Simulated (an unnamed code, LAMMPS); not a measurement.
# Glassy ZnIn2Ga2O7 (108 atoms) in motion, part 2 of 2

How do the atoms of glassy ZnIn2Ga2O7 (108 atoms) move, and what local order do they keep?

unnamed code; Kohn-Sham DFT, PBE, PAW (set soft_2), plane waves.

The cell: 18 Ga, 18 In, 63 O and 9 Zn. The quench rate of 10 K/ps is many orders above laboratory rates. The starting topology of bonds comes from the classical model. Sampling is at Γ alone, for a cell whose shortest periodic width is 11 Å.

So far, density (g/cm³): step 5 (distances and neighbours late in the run) 6.34.

## 6. Single point at the last frame

The last frame is solved again with fuller output, to read the electronic structure of a thermally displaced geometry.

Input file input.yaml:

```yaml
crystal:
  lattice:
    - [10.88286, 0.0, 0.0]
    - [0.0, 10.88286, 0.0]
    - [0.0, 0.0, 10.88286]
  atoms:
    - { symbol: Ga, position: [0.13646, 0.13236, 0.86133] }
    - { symbol: Ga, position: [0.05325, 0.76146, 0.40924] }
    - { symbol: Ga, position: [0.07775, 0.97055, 0.60419] }
    - { symbol: Ga, position: [0.43148, 0.20575, 0.31028] }
    - { symbol: Ga, position: [0.44716, 0.48479, 0.55283] }
    - { symbol: Ga, position: [0.26626, 0.7627, 0.59306] }
    - { symbol: Ga, position: [0.19745, 0.5084, 0.44394] }
    - { symbol: Ga, position: [0.32941, 0.24028, 0.58615] }
    - { symbol: Ga, position: [0.45118, 0.46475, 0.27645] }
    - { symbol: Ga, position: [0.74208, 0.6115, 0.76006] }
    - { symbol: Ga, position: [0.38239, 0.68435, 0.39283] }
    - { symbol: Ga, position: [0.60365, 0.68382, 0.54768] }
    - { symbol: Ga, position: [0.90374, 0.07993, 0.43801] }
    - { symbol: Ga, position: [0.97041, 0.84136, 0.82673] }
    - { symbol: Ga, position: [0.45768, 0.94413, 0.57641] }
    - { symbol: Ga, position: [0.62455, 0.98914, 0.36419] }
    - { symbol: Ga, position: [0.6181, 0.169, 0.56596] }
    - { symbol: Ga, position: [0.77392, 0.8637, 0.51716] }
    - { symbol: In, position: [0.47015, 0.66404, 0.84175] }
    - { symbol: In, position: [0.7134, 0.55881, 0.31819] }
    - { symbol: In, position: [0.05843, 0.87813, 0.10528] }
    - { symbol: In, position: [0.45492, 0.90267, 0.12379] }
    - { symbol: In, position: [0.65958, 0.90977, 0.81061] }
    - { symbol: In, position: [0.20375, 0.38458, 0.12063] }
    - { symbol: In, position: [0.73121, 0.02744, 0.06203] }
    - { symbol: In, position: [0.2548, 0.97807, 0.37969] }
    - { symbol: In, position: [0.93776, 0.4038, 0.87004] }
    - { symbol: In, position: [0.80364, 0.3869, 0.52528] }
    - { symbol: In, position: [0.95525, 0.19999, 0.11744] }
    - { symbol: In, position: [0.84344, 0.1121, 0.73054] }
    - { symbol: In, position: [0.29087, 0.37498, 0.82288] }
    - { symbol: In, position: [0.82355, 0.81238, 0.26141] }
    - { symbol: In, position: [0.19176, 0.61529, 0.89124] }
    - { symbol: In, position: [0.94254, 0.62378, 0.6158] }
    - { symbol: In, position: [0.59651, 0.34104, 0.79024] }
    - { symbol: In, position: [0.11166, 0.23606, 0.38018] }
    - { symbol: O, position: [0.52323, 0.57263, 0.42766] }
    - { symbol: O, position: [0.39989, 0.36681, 0.66742] }
    - { symbol: O, position: [0.2088, 0.28609, 0.96096] }
    - { symbol: O, position: [0.4255, 0.73714, 0.234] }
    - { symbol: O, position: [0.75474, 0.588, 0.57694] }
    - { symbol: O, position: [0.03823, 0.1348, 0.53604] }
    - { symbol: O, position: [0.2797, 0.73791, 0.76099] }
    - { symbol: O, position: [0.88881, 0.70543, 0.78408] }
    - { symbol: O, position: [0.10499, 0.46886, 0.80339] }
    - { symbol: O, position: [0.62846, 0.33962, 0.60154] }
    - { symbol: O, position: [0.06816, 0.77952, 0.62108] }
    - { symbol: O, position: [0.89724, 0.96729, 0.15481] }
    - { symbol: O, position: [0.54852, 0.57987, 0.68984] }
    - { symbol: O, position: [0.6625, 0.75021, 0.40058] }
    - { symbol: O, position: [0.40678, 0.32493, 0.17649] }
    - { symbol: O, position: [0.65532, 0.15238, 0.76371] }
    - { symbol: O, position: [0.17087, 0.58316, 0.08581] }
    - { symbol: O, position: [0.83713, 0.95511, 0.88653] }
    - { symbol: O, position: [0.75558, 0.21171, 0.08546] }
    - { symbol: O, position: [0.28897, 0.04893, 0.9114] }
    - { symbol: O, position: [0.74329, 0.47707, 0.85882] }
    - { symbol: O, position: [0.21443, 0.21628, 0.72466] }
    - { symbol: O, position: [0.0787, 0.97786, 0.77982] }
    - { symbol: O, position: [0.41643, 0.09789, 0.16323] }
    - { symbol: O, position: [0.46516, 0.90666, 0.74808] }
    - { symbol: O, position: [0.80148, 0.96253, 0.37788] }
    - { symbol: O, position: [0.97668, 0.22648, 0.81635] }
    - { symbol: O, position: [0.4396, 0.35325, 0.41714] }
    - { symbol: O, position: [0.45473, 0.13043, 0.61597] }
    - { symbol: O, position: [0.13392, 0.17712, 0.20181] }
    - { symbol: O, position: [0.05743, 0.94557, 0.4093] }
    - { symbol: O, position: [0.30323, 0.54438, 0.30984] }
    - { symbol: O, position: [0.23476, 0.76315, 0.4163] }
    - { symbol: O, position: [0.255, 0.95505, 0.57622] }
    - { symbol: O, position: [0.37031, 0.53531, 0.92879] }
    - { symbol: O, position: [0.63706, 0.9344, 0.19811] }
    - { symbol: O, position: [0.04591, 0.58362, 0.44701] }
    - { symbol: O, position: [0.64151, 0.99091, 0.54692] }
    - { symbol: O, position: [0.68599, 0.78056, 0.66709] }
    - { symbol: O, position: [0.29962, 0.57695, 0.55554] }
    - { symbol: O, position: [0.58231, 0.50976, 0.17011] }
    - { symbol: O, position: [0.1834, 0.34235, 0.52017] }
    [... 24 atom lines left out ...]
    - { symbol: Zn, position: [0.46011, 0.21356, 0.04191] }
    - { symbol: Zn, position: [0.73049, 0.25792, 0.24998] }
    - { symbol: Zn, position: [0.25513, 0.88562, 0.85146] }
    - { symbol: Zn, position: [0.23588, 0.06091, 0.09358] }
    - { symbol: Zn, position: [0.02149, 0.57134, 0.22371] }
    - { symbol: Zn, position: [0.66495, 0.64689, 0.07511] }
kpoints:
  mp_grid: { grid: [1, 1, 1] }
hamiltonian:
  xc: pbe
scf:
  occupations: { method: fermi_dirac, width: 0.025 }
output:
  forces: true
  stress: true
  populations: true
  dos:
    method: { smearing: { sigma: 0.1 } }
    de: 0.1
    projected: { site_lists: { Ga: [Ga], In: [In], O: [O], Zn: [Zn] } }
  eigenvalues: true
  write_density: true
  write_potential: true
  volumetric_format: npy
  elf: true
```

Launch:

```console
> dft run input.yaml --threads 4 --pin off --max-ram 8192MiB --backend cpu --events-out ev --progress --plain --runs-dir out
```

It took 42 s on 4 threads of Arm Neoverse V2, shared host; peak memory 2.2 GiB; 2.7 min of CPU time.

Read from the output:

```yaml
free_energy: -234466.6650 eV
free_energy_per_atom: -2170.9876 eV/atom
scf_cycles: 11
pressure: 8.111 GPa
r_m_s_force_component: 0.9005 eV/Å
longest_force: 3.11 eV/Å
fermi_energy: 8.938 eV
spacing_of_highest_filled_and_lowest_empty_level: 0.4837 eV
spilling_of_the_projection: 0.004096
```

Length of the force by element:

```tsv
element	coordination	atoms	mean length of the force (eV/Å)	spread	least	most
Ga	all	18	1.76	0.766	0.471	2.99
In	all	18	1.59	0.734	0.482	2.98
O	all	63	1.30	0.524	0.365	2.41
Zn	all	9	1.20	0.728	0.479	3.11
```

Löwdin charges by element (they lack the spilled electrons, 0.036 e an atom on average):

```tsv
element	coordination	atoms	mean charge (e)	spread	least	most
Ga	all	18	0.972	0.0253	0.911	1.02
In	all	18	1.13	0.0407	1.04	1.21
O	all	63	-0.753	0.0836	-1.04	-0.641
Zn	all	9	1.50	0.0173	1.47	1.53
```

States in the cell by windows of 1 eV, zero at the Fermi level; the larger projections on atomic orbitals stand beside the total:

```tsv
from (eV)	to (eV)	total	O p	Zn d	In d	Ga d
-14	-13	265.0	4.5	0.1	120.5	135.2
-13	-12	66.7	1.0	0.1	39.9	19.3
-12	-8	0.0	0.0	0.0	0.0	0.0
-8	-7	17.1	9.6	1.2	0.2	0.3
-7	-6	49.1	21.1	17.4	0.3	0.3
-6	-5	75.6	27.1	36.7	0.4	0.4
-5	-4	68.4	34.7	20.6	0.4	0.4
-4	-3	61.6	44.7	5.7	0.5	0.4
-3	-2	75.0	63.2	3.1	0.6	0.5
-2	-1	85.5	77.1	2.7	0.7	0.6
-1	0	35.6	32.3	1.6	0.2	0.2
0	1	2.0	0.3	0.0	0.0	0.0
1	2	0.1	0.0	0.0	0.0	0.0
2	3	11.2	3.8	0.0	0.0	0.0
3	4	15.8	4.8	0.0	0.0	0.0
4	5	24.4	6.4	0.1	0.0	0.0
```

Between -21 and -14 eV lie 154 more states.

The levels nearest the highest filled one (over half full), pooled over k-points and spins:

```tsv
level less the highest filled one (eV)	occupation
-0.354	2
-0.285	2
-0.273	2
-0.229	2
-0.0632	2
0	2
0.484	0
2.36	0
2.58	0
2.79	0
2.91	0
3.07	0
```

Valence density in the bc plane at fractional x = 0.447, with atoms of Ga and In and O and Zn within 0.2 Å of it. It is the smooth field of the valence electrons, not physical close to the nuclei.

Ten steps, logarithmic in the rise over the least value, from '0' (0 e/Å³) to '9' (32 e/Å³), each cell a mean:
```
0000012221000001111000112110000
0111012443100001221122111100000
1343124664200001112455310000000
3797323554200000012576420000111
2686211221100000002455310013432
1232100000010000001122100135652
1011100001222100000000000125542
0013321001344210000000000012321
1135652101343211110000011111343
2235652100112256410001244322797
2113321000001389720001466522687
1000000000111256421001355421232
2100000002343212221111222111133
5210000014665211122222110001356
5310012223554211111223210001356
3100157622232232111112110000134
0000269831112587310011221000001
0001135421112698310013554100000
0133211123332343100013554211110
1355421124542111000002332234542
1245421123431000000000111247763
1122234421110000000000000146653
0001258841000000000000001123321
0000147731000000000000011111100
```
Columns run along b (10.9 Å), rows up along c (10.9 Å). Atoms in or near the plane, at fractional coordinates: Ga at (0.21, 0.31), Ga at (0.48, 0.55), Ga at (0.46, 0.28), Ga at (0.94, 0.58), In at (0.90, 0.12), O at (0.91, 0.75), O at (0.35, 0.42), O at (0.13, 0.62), O at (0.77, 0.54), O at (0.97, 0.40), O at (0.25, 0.88), Zn at (0.07, 0.83), Zn at (0.21, 0.04).

ELF in the bc plane at fractional x = 0.447, with atoms of Ga and In and O and Zn within 0.2 Å of it. It is the smooth field of the valence electrons, not physical close to the nuclei.

Values, 13 rows by 16 columns, each cell a mean:
```
0.13 0.10 0.16 0.39 0.52 0.30 0.04 0.38 0.68 0.41 0.13 0.23 0.56 0.41 0.06 0.14
0.10 0.07 0.22 0.73 0.67 0.56 0.08 0.25 0.48 0.23 0.10 0.16 0.15 0.09 0.12 0.10
0.10 0.04 0.12 0.46 0.49 0.20 0.09 0.05 0.09 0.17 0.13 0.18 0.11 0.51 0.74 0.55
0.16 0.22 0.34 0.12 0.15 0.60 0.61 0.15 0.15 0.31 0.17 0.08 0.08 0.61 0.72 0.69
0.23 0.74 0.70 0.48 0.23 0.74 0.72 0.25 0.16 0.23 0.09 0.23 0.36 0.20 0.30 0.20
0.21 0.67 0.70 0.43 0.09 0.19 0.21 0.06 0.09 0.12 0.10 0.69 0.65 0.60 0.11 0.05
0.36 0.13 0.15 0.08 0.27 0.58 0.46 0.14 0.20 0.28 0.14 0.49 0.72 0.49 0.23 0.42
0.78 0.25 0.08 0.12 0.54 0.66 0.72 0.23 0.33 0.51 0.21 0.17 0.19 0.10 0.64 0.63
0.56 0.14 0.13 0.06 0.21 0.47 0.40 0.13 0.15 0.16 0.16 0.30 0.32 0.09 0.44 0.68
0.14 0.35 0.24 0.11 0.27 0.39 0.19 0.06 0.14 0.08 0.41 0.76 0.75 0.37 0.08 0.09
0.51 0.77 0.68 0.18 0.65 0.79 0.52 0.15 0.15 0.06 0.38 0.73 0.63 0.23 0.15 0.17
0.30 0.65 0.43 0.10 0.29 0.59 0.32 0.04 0.04 0.02 0.06 0.13 0.13 0.17 0.03 0.15
0.09 0.10 0.13 0.01 0.11 0.11 0.03 0.08 0.20 0.11 0.04 0.22 0.48 0.31 0.16 0.15
```
Columns run along b (10.9 Å), rows up along c (10.9 Å). Atoms in or near the plane, at fractional coordinates: Ga at (0.21, 0.31), Ga at (0.48, 0.55), Ga at (0.46, 0.28), Ga at (0.94, 0.58), In at (0.90, 0.12), O at (0.91, 0.75), O at (0.35, 0.42), O at (0.13, 0.62), O at (0.77, 0.54), O at (0.97, 0.40), O at (0.25, 0.88), Zn at (0.07, 0.83), Zn at (0.21, 0.04).

Mean Löwdin charges: Ga +0.97, In +1.13, O -0.75, Zn +1.50 e (they miss 0.41 % of the electrons, so they add up to more than the cell's charge).

A closer look about Zn101, which bears the longest force: 10 atoms, nearest first, numbered in the order of the input, with positions taken from that point.

```tsv
atom	x	y	z	distance (Å)	bonds	Löwdin charge (e)	Fx	Fy	Fz (eV/Å)
Zn101	0.00	0.00	0.00	0.00	5	1.53	-1.83	0.76	2.40
O78	1.22	0.64	-1.24	1.86	4	-0.79	0.95	2.00	-0.92
O42	-0.36	-1.61	-1.07	1.97	4	-0.78	0.09	0.15	0.63
O58	1.56	-0.73	0.99	1.99	4	-0.79	0.13	-0.38	-0.47
O94	-1.65	1.57	0.26	2.30	4	-0.78	1.74	-0.30	0.72
O63	-1.03	-0.62	1.98	2.32	4	-0.75	-0.39	-1.30	-1.06
O45	0.37	2.02	1.84	2.76	3	-0.76	1.10	1.11	-0.25
In36	0.44	-0.51	-2.76	2.84	6	1.14	-0.20	0.59	-2.32
Ga8	2.81	-0.47	-0.52	2.90	5	1.00	-1.00	-1.66	-1.46
Ga1	0.71	-1.64	2.47	3.05	6	0.91	0.19	0.48	-0.24
```

The column of bonds counts only the pairs O-Ga within 2.50 Å, O-In within 2.68 Å, O-Zn within 2.50 Å; other neighbours, such as metal atoms beside each other in a compound, aren't counted, and periodic images can show an atom twice.

## 7. Results

| Item | Value |
| --- | --- |
| mean temperature, second half | 665.9 K |
| temperature swing, second half | 19.05 K |
| slope of the conserved energy against time, by least squares | 0.1158 meV/atom/ps |
| free energy per atom | -2170.9876 eV/atom |
| pressure | 8.111 GPa |
| r.m.s. force component | 0.9005 eV/Å |
| gap (highest filled to lowest empty level) | 0.4837 eV |
| wall time of the 3 DFT runs | 21 min |

**Reading.** Over the second half of 82 fs the temperature averages 666 K, falling from about 675 to 638 K (means over the first and last quarter of that half). The conserved energy stays within 0.045 meV/atom, peak to peak. The mean temperature of 666 K lies well off the 900 K of the input: without a thermostat, part of the starting kinetic energy flows into potential energy (about half from a start near a minimum). The run spans 0.08 ps, too short for its means to be equilibrium values. Counting bonds to Ga alone, not to In and Zn, 21 % of the oxygens join two of these atoms and 30 % one; 21 % join three; 6 % join four; 22 % join none. Between filled and empty levels lie 0.484 eV (at Γ alone); a semilocal functional tends to put such gaps too low. In a disordered cell it changes from sample to sample, and tail or defect levels can set it.

What to keep in mind: The pressure of 8.1 GPa is that of one thermal frame at a volume set beforehand, without the kinetic term.

[Logs are printed without paths, hosts, clocks, repeated set-up lines and the standing remarks that a program may print on its own settings, such as how far it seeks lower states.]

[Hosts, paths, dates, database ids (printed as entryN), source tags and the programs' standing remarks are cut or masked in the printed files.]
